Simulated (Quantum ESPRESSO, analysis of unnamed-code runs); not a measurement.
# Boron–vacancy centre in diamond, charge −1: does the cutoff error of the zero-phonon line follow that of the total energy?

## Problem

A boron atom beside a vacancy in diamond, with charge −1, is modelled in a supercell of 64 sites. Its zero-phonon line $y$ is found by ΔSCF: the total energy of the excited state in its relaxed structure, less that of the ground state in its own. The level emptied in the excitation is spread over the cell almost like a valence-band state, so $y$ is used here as an energy difference of this supercell, not as a prediction for an isolated centre. Host cell, defect and line were recomputed at several plane-wave cutoffs.

Anyone who computes many such centres wants the lowest cutoff that is safe. The total energy is cheap to test. If the error of the line were proportional to the error of the energy, that test would settle the cutoff for both.

Let $x$ be the ground-state energy per atom above its value at 789 eV. At 422 eV only $x$ is taken as known, and the line computed there is kept out of the fit.

| quantity | symbol | value | unit | origin |
| --- | --- | --- | --- | --- |
| x at 422 eV (volume per atom 5.517 Å³) | $x_w$ | 11.98 | meV/atom | computed [1] |
| lowest cutoff | $E_1$ | 340 | eV | from the table |
| next cutoff among the rows | $E_2$ | 517 | eV | from the table |
| withheld cutoff | $E_w$ | 422 | eV | setting of the withheld run |
| y at the lowest cutoff | $y_1$ | 2.8177 | eV | computed [2] |
| y at the next one | $y_2$ | 2.8115 | eV | computed [2] |

[1] Computed: Quantum ESPRESSO 7.5, plane-wave DFT, LDA, GBRV 1.5 LDA potentials; relaxation of all atoms of a defect supercell at fixed charge in a uniform background.

[2] Computed: Quantum ESPRESSO 7.5, plane-wave DFT, LDA, GBRV 1.5 LDA potentials; single points on the straight line between two relaxed structures.

Rows of the fit: cutoff, volume per atom of the relaxed host, ground-state energy per atom x over that at 789 eV, and y = zero-phonon line by ΔSCF (computed: Quantum ESPRESSO 7.5, plane-wave DFT, LDA, GBRV 1.5 LDA potentials; single points on the straight line between two relaxed structures):

| cutoff (eV) | Ω (Å³) | x (meV/atom) | y (eV) |
| --- | --- | --- | --- |
| 340 | 5.492 | 25.49 | 2.8177 |
| 517 | 5.506 | 6.87 | 2.8115 |
| 612 | 5.508 | 1.61 | 2.8115 |
| 789 | 5.511 | 0 | 2.8113 |

1. Derive the conditions under which $y$ is linear in $x$.
2. Fit the line, predict $y$ at 422 eV, and find the energy error that would keep $y$ within 0.005 eV.
3. Interpolate $y$ linearly in the cutoff itself, for contrast.
4. Decide from the direct calculation at 422 eV whether the errors are proportional.

## The energy of the missing waves

In Hartree atomic units, a cutoff $E_c=G_c^2/2$ removes all waves with $G>G_c$. Restore them with small amplitudes $c_{i\mathbf G}$ in each occupied orbital $\psi_i$. With $h_{i\mathbf G}=\langle\mathbf G|H|\psi_i\rangle$, the energy changes to second order by

$$\Delta E=\sum_i\sum_{G>G_c}\left[c_{i\mathbf G}^*h_{i\mathbf G}+c_{i\mathbf G}h_{i\mathbf G}^*+\left(\frac{G^2}{2}-\varepsilon_i\right)|c_{i\mathbf G}|^2\right].$$

The term in $\varepsilon_i$ comes from normalisation. Three things are neglected: the potential acting among the missing waves, the response of the retained components, and the response of the self-consistent potential. For ultrasoft potentials such as those used here, $H$ in $h_{i\mathbf G}$ becomes $H-\varepsilon_iS$, with $S$ the overlap operator.

Setting the derivative with respect to $c_{i\mathbf G}^*$ to zero gives $c_{i\mathbf G}=-h_{i\mathbf G}/(G^2/2-\varepsilon_i)$. The truncated energy therefore lies above the complete one by

$$T=\sum_i\sum_{G>G_c}\frac{|h_{i\mathbf G}|^2}{G^2/2-\varepsilon_i}.$$

At large $G$ the matrix element is a sum of contributions from the atoms, $h_{i\mathbf G}=\sum_a e^{-i\mathbf G\cdot\mathbf R_a}f_{ia}(\mathbf G)$. The cross terms between atoms carry phases that largely cancel over the directions of $\mathbf G$, and are dropped. So is $\varepsilon_i$ beside $G^2/2$. In a supercell of volume $V$ there are $VG^2\,dG/(2\pi^2)$ waves between $G$ and $G+dG$, so that

$$T=\sum_a\frac{V}{\pi^2}\int_{G_c}^{\infty}\sum_i\overline{|f_{ia}|^2}\,dG .$$

As a model of a smooth potential, take $V\sum_i\overline{|f_{ia}|^2}=A_ae^{-\sigma^2G^2}$, with one width $\sigma$ for all atoms. For $\sigma G_c\gg1$ the slowly varying factor $1/G$ can be taken at the lower limit:

$$\int_{G_c}^{\infty}e^{-\sigma^2G^2}dG\approx\frac{1}{G_c}\int_{G_c}^{\infty}G\,e^{-\sigma^2G^2}dG=\frac{e^{-\sigma^2G_c^2}}{2\sigma^2G_c}.$$

Hence

$$T=g(E_c)\sum_aA_a,\qquad g(E_c)=\frac{e^{-2\sigma^2E_c}}{2\pi^2\sigma^2\sqrt{2E_c}} .$$

## What survives in the transition energy

The line contains the difference of two tails, $y=y_\infty+T_e-T_g$, for the excited and the ground state. If $\sigma$ is the same in both states, only the amplitudes differ. With $N$ atoms and $t=T_g/N$,

$$T_e-T_g=b_y\,t,\qquad b_y=\frac{N\sum_a(A_a^e-A_a^g)}{\sum_aA_a^g}.$$

This ratio doesn't depend on the cutoff: it is the assumed fixed share. The cell is also assumed not to change.

Since $x$ is counted from 789 eV and not from the complete basis, $t=x+t_0$, where $t_0$ is the tail left at 789 eV. Then

$$y=a_y+b_yx,\qquad a_y=y_\infty+b_yt_0 .$$

The intercept thus estimates the line at 789 eV.

## The line through the four rows

Least squares minimises $\sum(y-a_y-b_yx)^2$. The derivative with respect to $a_y$ gives $a_y=\overline y-b_y\overline x$. Inserting this and differentiating with respect to $b_y$ gives $b_y=S_{xy}/S_{xx}$, where the sums contain deviations from the means.

The means are

$$\overline x=\frac{25.49+6.87+1.61+0}{4}=8.4925\ \text{meV/atom},$$

$$\overline y=\frac{2.8177+2.8115+2.8115+2.8113}{4}=2.8130\ \text{eV}.$$

Subtracting them in each row, then squaring or multiplying and adding, gives

$$S_{xx}=\sum(x-\overline x)^2=411.0\ (\text{meV/atom})^2,$$

$$S_{xy}=\sum(x-\overline x)(y-\overline y)=0.1071\ (\text{meV/atom})\,\text{eV}.$$

The slope and intercept follow:

$$b_y=\frac{0.1071}{411.0}=2.606\times10^{-4}\ \frac{\text{eV}}{\text{meV/atom}},$$

$$a_y=2.8130-2.606\times10^{-4}\times8.4925=2.8108\ \text{eV}.$$

With both energies in the same unit the slope is 0.2606: on this fit, the transition keeps about a quarter of the tail of one atom.

At 422 eV, where $x_w=11.98$ meV/atom,

$$y_w=2.8108+2.606\times10^{-4}\times11.98=2.8139\ \text{eV}.$$

The energy error that corresponds to 0.005 eV in the line is

$$x_{\rm tol}=\frac{0.005}{2.606\times10^{-4}}=19\ \text{meV/atom}.$$

## Interpolation in the cutoff

Between the neighbouring cutoffs $E_1=340$ eV and $E_2=517$ eV,

$$y_w^{\rm lin}=y_1+(y_2-y_1)\frac{E_w-E_1}{E_2-E_1}=2.8177-0.0062\times\frac{82}{177}=2.8148\ \text{eV}.$$

The function $g(E_c)$ is convex, so for a positive $b_y$ this chord should lie above the true curve.

| step | symbol | value | unit |
| --- | --- | --- | --- |
| mean of x over the 4 rows | $\overline{x}$ | 8.4925 | meV/atom |
| sum of squared deviations of x | $S_{xx}$ | 411.0 | meV/atom² |
| mean of y over the rows | $\overline{y}$ | 2.8130 | eV |
| sum of products of the deviations of x and y | $S_{xy}$ | 0.1071 | meV/atom eV |
| slope of y against x | $b_{y}$ | 2.606×10⁻⁴ | eV/meV/atom |
| intercept of y | $a_{y}$ | 2.8108 | eV |
| y at the withheld cutoff, line in x | $y_w$ | 2.8139 | eV |
| y at the withheld cutoff, linear in the cutoff | $y_w^{\rm lin}$ | 2.8148 | eV |
| error of the energy that keeps y within 0.005 eV | $x_{\rm tol}$ | 19 | meV/atom |

## Is the error proportional?

| quantity | model | reference value | unit | model less reference |
| --- | --- | --- | --- | --- |
| y at the withheld cutoff: line in the energy error against its own runs | 2.8139 | 2.8110 (a) | eV | +0.0029 |
| the same, linear in the cutoff | 2.8148 | 2.8110 (a) | eV | +0.0038 |

(a) Full calculation, as in [2].

The reference is the same ΔSCF calculation carried out at 422 eV, so the comparison tests the cutoff rule alone. It does not support proportionality. The fitted line is too high by 0.0029 eV, nearly half of the whole change of 0.0064 eV between 789 and 340 eV. It beats the interpolation in the cutoff by only 0.0009 eV, while simply keeping the value from 789 eV would have missed by 0.0003 eV.

The four rows already show the failure. From $x=0$ to 6.87 meV/atom the line rises by 0.0002 eV; from there to 25.49 meV/atom it rises by 0.0062 eV. The row at 340 eV supplies about three quarters of $S_{xy}$, so the slope mainly describes what happens at that one cutoff.

One possible contribution comes from the cell, which was relaxed anew at each cutoff. Relative to 789 eV, the volume per atom is smaller by 0.019 Å³ at 340 eV but larger by 0.006 Å³ at 422 eV. If compression raises the line, as the row at 340 eV suggests, the fit takes up a volume effect that has the opposite sign at 422 eV, and its prediction comes out too high, as found. Were the whole rise at 340 eV due to volume, the larger cell at 422 eV would put the line about 0.002 eV below its value at 789 eV. The direct calculation puts it only 0.0003 eV below: the sign agrees, the size does not.

So volume alone is not the rule, and another row shows the same. At 517 eV the cell is smaller by 0.005 Å³, about a quarter of the deficit at 340 eV, yet the line has moved by only about a thirtieth as much. A share of the tail that itself varies with the cutoff may account for the rest; that remains a conjecture. Single points at all cutoffs in one fixed cell and with fixed structures would separate the two.

The tolerance of 19 meV/atom does sort these runs correctly: 422 eV lies inside it and its line is converged to well within 0.005 eV, while 340 eV lies outside and exceeds that error. Only the first is a test, since the row at 340 eV largely fixed the slope. For this centre the tolerance can serve as a rough screen, but the slope behind it should not be used to correct a line computed at a low cutoff.

Measured cost of this study's runs, whether or not they are used above, on shared hosts:

| program | run | level | formula | atoms | charge | k-mesh | cutoff | hardware | runs | wall time |
| --- | --- | --- | --- | --- | --- | --- | --- | --- | --- | --- |
| Quantum ESPRESSO's pw.x | cell relaxation | LDA | C | 2 | 0 | 10×10×10 | 340.1 eV to 789.1 eV | 4 MPI ranks of Arm Neoverse V1 | 3 | 1.4 to 4 s each |
| Quantum ESPRESSO's pw.x and pp.x | relaxation of atoms and post-processing | LDA, spin-polarised | BC62 | 63 | -1 | – | 340.1 eV to 789.1 eV | 4 MPI ranks of Arm Neoverse V1 | 3 | 54 s to 3.1 min each |
| Quantum ESPRESSO's pw.x | relaxation of atoms | LDA, spin-polarised | BC62 | 63 | -1 | – | 340.1 eV to 789.1 eV | 4 MPI ranks of Arm Neoverse V1 | 3 | 50 s to 2.7 min each |
| Quantum ESPRESSO's pw.x | SCF | LDA, spin-polarised | BC62 | 63 | -1 | – | 340.1 eV to 789.1 eV | 4 MPI ranks of Arm Neoverse V1 | 23 | 6.6 to 25 s each |
| Quantum ESPRESSO's pw.x | cell relaxation | LDA | C | 2 | 0 | 10×10×10 | 421.8 eV to 517 eV | 4 MPI ranks of Arm Neoverse V2 | 2 | 1.6 to 1.8 s each |
| Quantum ESPRESSO's pw.x and pp.x | relaxation of atoms and post-processing | LDA, spin-polarised | BC62 | 63 | -1 | – | 421.8 eV to 517 eV | 4 MPI ranks of Arm Neoverse V2 | 2 | 57 s to 1.7 min each |
| Quantum ESPRESSO's pw.x | relaxation of atoms | LDA, spin-polarised | BC62 | 63 | -1 | – | 421.8 eV to 517 eV | 4 MPI ranks of Arm Neoverse V2 | 2 | 51 to 81 s each |
| Quantum ESPRESSO's pw.x | SCF | LDA, spin-polarised | BC62 | 63 | -1 | – | 421.8 eV to 517 eV | 4 MPI ranks of Arm Neoverse V2 | 16 | 6.9 to 12 s each |
